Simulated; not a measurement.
# BiB4Sb3 (ordered alloy, started on the zincblende lattice) (R3m): band gap by G0W0 on PBE, part 2 of 2

Aim: the quasiparticle gap of BiB4Sb3 (ordered alloy, started on the zincblende lattice) (R3m), starting from PBE.

PBE, then G0W0 on it, plane waves, PAW. Known limits of the many-body steps: not at the basis limit; no spin-orbit coupling.

So far. Step 2 (Bands along the symmetry lines): The gap is indirect, with the least direct gap 0.54 eV higher. Step 3 (The quasiparticle correction): The gap on the mesh goes from 0.66 eV to 0.92 eV, a correction of +0.26 eV. Between the two edge states, bare exchange in place of the xc potential would open the gap by 4.74 eV, and correlation takes back 4.48 eV.

## Step 3: The quasiparticle correction (continued)

Level of this step: G0W0 on PBE, plane waves, PAW.

Mean over the mesh in bins of 0.25 1/Å. Table of static inverse dielectric function, diagonal by length of q+G:

| length of q+G (Å⁻¹) | static inverse dielectric function, diagonal |
| --- | --- |
| 0.19 | 0.0986 |
| 0.52 | 0.169 |
| 0.79 | 0.237 |
| 1.00 | 0.304 |
| 1.27 | 0.382 |
| 1.49 | 0.449 |
| 1.75 | 0.519 |
| 2.01 | 0.585 |
| 2.25 | 0.638 |
| 2.51 | 0.691 |
| 2.75 | 0.731 |
| 3.00 | 0.771 |
| 3.25 | 0.807 |
| 3.50 | 0.838 |
| 3.76 | 0.869 |
| 4.00 | 0.895 |
| 4.26 | 0.917 |
| 4.50 | 0.935 |
| 4.75 | 0.948 |
| 5.01 | 0.960 |
| 5.25 | 0.969 |

The parts of the quasiparticle energy at the two band edges (eV; QP = start + Σx + Σc − Vxc):

| run | edge | start | Σx | Σc | Vxc | Z | QP |
| --- | --- | --- | --- | --- | --- | --- | --- |
| G0W0 | valence top | 10.43 | -15.22 | 0.72 | -14.20 | 0.78 | 10.14 |
| G0W0 | conduction bottom | 11.09 | -7.85 | -3.75 | -11.57 | 0.79 | 11.06 |

## Step 4: Spin-orbit coupling

The many-body steps leave out spin-orbit coupling, so its effect is taken from a two-component run, with twice the bands.

This step: DFT, PBE with spin-orbit coupling, plane waves, PAW.

Input file input.yaml:

```yaml
crystal:
  lattice:
    - [1.8851469111, 1.0883900766, 12.3133977161]
    - [-1.8851469111, 1.0883900766, 12.3133977161]
    - [0.0, -2.1767801532, 12.3133977161]
  atoms:
    - { symbol: Sb, position: [0.0011043835, 0.0011043835, 0.0011043835] }
    - { symbol: B, position: [0.6880629889, 0.6880629889, 0.6880629889] }
    - { symbol: Sb, position: [0.7499044878, 0.7499044878, 0.7499044878] }
    - { symbol: B, position: [0.43682708, 0.43682708, 0.43682708] }
    - { symbol: Sb, position: [0.4987666943, 0.4987666943, 0.4987666943] }
    - { symbol: B, position: [0.1853083605, 0.1853083605, 0.1853083605] }
    - { symbol: Bi, position: [0.2502337588, 0.2502337588, 0.2502337588] }
    - { symbol: B, position: [0.9397922462, 0.9397922462, 0.9397922462] }
kpoints:
  mp_grid: { grid: [8, 8, 8] }
  band_path:
    path:
      - [0.0, 0.0, 0.0]
      - [-0.5, -0.5, -0.5]
      - [-0.5, -0.171875, -0.828125]
      - [-0.171875, 0.171875, -0.5]
      - [0.0, 0.0, -0.5]
      - [0.0, 0.3359375, -0.3359375]
      - [-0.3359375, 0.0, -0.6640625]
      - [-0.5, 0.0, -0.5]
    npoints: 1
hamiltonian:
  xc: pbe
scf:
  occupations: { method: fermi_dirac, width: 0.02 }
  n_extra_bands: 12
magnetization:
  noncollinear: true
  spin_orbit: true
output:
  eigenvalues: true
```

The run is started by

```bash
$ dft run input.yaml --threads 8 --pin off --max-ram 13824MiB --backend cpu --events-out ev --progress --plain --runs-dir out
```

Numbers of over 12 decimals in the logs are rounded to 6 here.

What it wrote:

```text
[...]
non-collinear run that drives no moment, with spin-orbit: no starting moment large enough to seed its density (crystal.atoms[].spin), no starting occupations that ask for one, no magnetisation constraint and no magnetic field, so the semilocal B_xc is pinned to zero
Crystal: 8 atoms, lattice volume = 151.586 Å³
Basis set: ecut = 420 eV, 2981 PW (Γ), FFT grids on a1−a3, a2−a3, a3
Bands: 84, of which v1, the nominal top of the filled ones, is band 72 counted from 1 (71 counted from 0)
Symmetry: 6 space group operations + 6 with time reversal
[...]
k-points: 65 of 512 (time reversal used)
Projection manifold: j_resolved (fully-relativistic pseudo-atomic orbitals)
[...]
SCF iter   1: F=—  HF=-32521.907935 eV  |F-HF|=—  |Δ(HF+E_count)|=         —  Δρ=6.47e-2  dr2=1.10e1  dr2_m=0.00e0 (ungated)  ethr=3.10e-3  |M|=0.00e0 ∫|m|=0.00e0 μB  |m|>n=0.0e0 m-floor=0.0e0 τ_xc=0.0e0  β_m=0.30  ⟨swp⟩=6.8  Hψ=26599  notcnv=0
[...]
spin=Noncollinear: Resta preconditioning applied to the charge; magnetization (m_x, m_y, m_z) channels mix plain (no charge-response kernel on spin).
SCF iter   2: F=—  HF=-32519.779320 eV  |F-HF|=—  |Δ(HF+E_count)|=    2.13e0  Δρ=3.95e-2  dr2=3.87e0  dr2_m=0.00e0 (ungated)  ethr=3.10e-3  |M|=0.00e0 ∫|m|=0.00e0 μB  |m|>n=0.0e0 m-floor=0.0e0 τ_xc=0.0e0  β_m=0.51  ⟨swp⟩=3.0  Hψ=8662  notcnv=0  defer=370
[...]
SCF iter   9: F=-32518.762239 eV  HF=-32518.762238 eV  |F-HF|=2.35e-8  |Δ(HF+E_count)|=   5.60e-7  Δρ=4.97e-6  dr2=7.14e-8  dr2_m=0.00e0 (ungated)  ethr=1.39e-10  |M|=0.00e0 ∫|m|=0.00e0 μB  |m|>n=0.0e0 m-floor=0.0e0 τ_xc=0.0e0  ⟨swp⟩=12.5  Hψ=20312  notcnv=0
SCF 1 converged in 9 iterations: F = -32518.762239 eV  dr2 = 7.14e-8
[...]
SCF converged after 9 iterations
Magnetization: |M| = 0.0000 μB,  M = (+0.0000, +0.0000, +0.0000) μB
Absolute magnetization: 0.0000 μB (∫|m|)
  site 0: m = (+0.0000, +0.0000, +0.0000) μB, |m| = 0.0000 μB  (R = 0.93 Å)
  site 1: m = (+0.0000, +0.0000, +0.0000) μB, |m| = 0.0000 μB  (R = 0.94 Å)
  site 2: m = (+0.0000, +0.0000, +0.0000) μB, |m| = 0.0000 μB  (R = 0.94 Å)
  site 3: m = (+0.0000, +0.0000, +0.0000) μB, |m| = 0.0000 μB  (R = 0.94 Å)
  site 4: m = (+0.0000, +0.0000, +0.0000) μB, |m| = 0.0000 μB  (R = 0.94 Å)
  site 5: m = (+0.0000, +0.0000, +0.0000) μB, |m| = 0.0000 μB  (R = 0.95 Å)
  site 6: m = (+0.0000, +0.0000, +0.0000) μB, |m| = 0.0000 μB  (R = 0.96 Å)
  site 7: m = (+0.0000, +0.0000, +0.0000) μB, |m| = 0.0000 μB  (R = 0.93 Å)
Free energy (F): -32518.762239 eV
[...]
Internal energy: -32518.762238 eV  (E = F + TS)
E sigma→0 (E₀):  -32518.762239 eV
Entropy (-TS):   -0.000000 eV (-0.000 meV/atom)
Fermi energy:    10.816348 eV
[...]
--- Band table (eV; the first three rows and the last of 65) ---
  k-point 0: bands = [... 68 lower, 10.4744, 10.4744, 10.5847, 10.5847, 11.6244, 11.6244, 11.9320, 11.9320, ... 8 higher]
  k-point 1: bands = [... 68 lower, 9.7081, 9.8786, 10.1494, 10.1728, 12.2955, 12.2989, 12.4951, 12.5044, ... 8 higher]
  k-point 2: bands = [... 68 lower, 8.9556, 9.1323, 9.4384, 9.4716, 11.5315, 11.6083, 12.2342, 12.2385, ... 8 higher]
  k-point 64: bands = [... 68 lower, 9.9154, 9.9154, 10.4168, 10.4168, 11.7096, 11.7096, 11.7769, 11.7769, ... 8 higher]
```

It took 51 s on 8 threads of Arm Neoverse V1, shared host; peak memory 2.9 GiB; 6.7 min of CPU time.

This step gave:

```
gap                  : 0.4909 eV
valence top at       : Γ
conduction bottom at : F
least direct gap     : 1.040 eV
```

The gap stands −0.17 eV against PBE.

With spin-orbit coupling the PBE gap goes from 0.666 eV to 0.491 eV, a change of −0.175 eV, read at the same corners and edge points and on the mesh. Added to the G0W0 gap, 0.923 eV, it gives 0.749 eV.

## Step 5: Summary of results

| Item | Value |
| --- | --- |
| PBE gap | 0.67 eV, indirect |
| G0W0 gap on the mesh | 0.92 eV, from k = Γ to k = (0.000, -0.500, -0.500) |
| with the spin-orbit change | 0.75 eV |
| GW settings | 4×4×4 mesh, 397 empty bands, screening to 110 eV |
| known limits | not at the basis limit |

What this shows: The correction moves the gap on the mesh from 0.66 eV to 0.92 eV (+0.26 eV): the valence edge shifts by −0.30 eV and the conduction edge by −0.03 eV on the run's own scale. Z is 0.78 and 0.79 at the edges, as usual for well-defined quasiparticles. The GW step took 13 min, about 72 times the 10 s of the PBE step. Bands and cutoff are finite, so the gap is not at the basis limit. The miss can reach some tenths of an eV and take either sign; the mesh is an error of its own.

[Paths, hosts, dates, memory and timing lines, banners, echoed tables and standing remarks are left out of the program output.]

[Logs are printed without paths, hosts, clocks, repeated set-up lines and the standing remarks that a program may print on its own settings, such as how far it seeks lower states.]

[Runs of the session that timed out or met a known fault of the program may be left out.]

[Cells called generated may have been cut or substituted from an entry of the Crystallography Open Database or the Materials Project.]

[Hosts, paths, dates, database ids (printed as entryN), source tags and the programs' standing remarks are cut or masked in the printed files.]
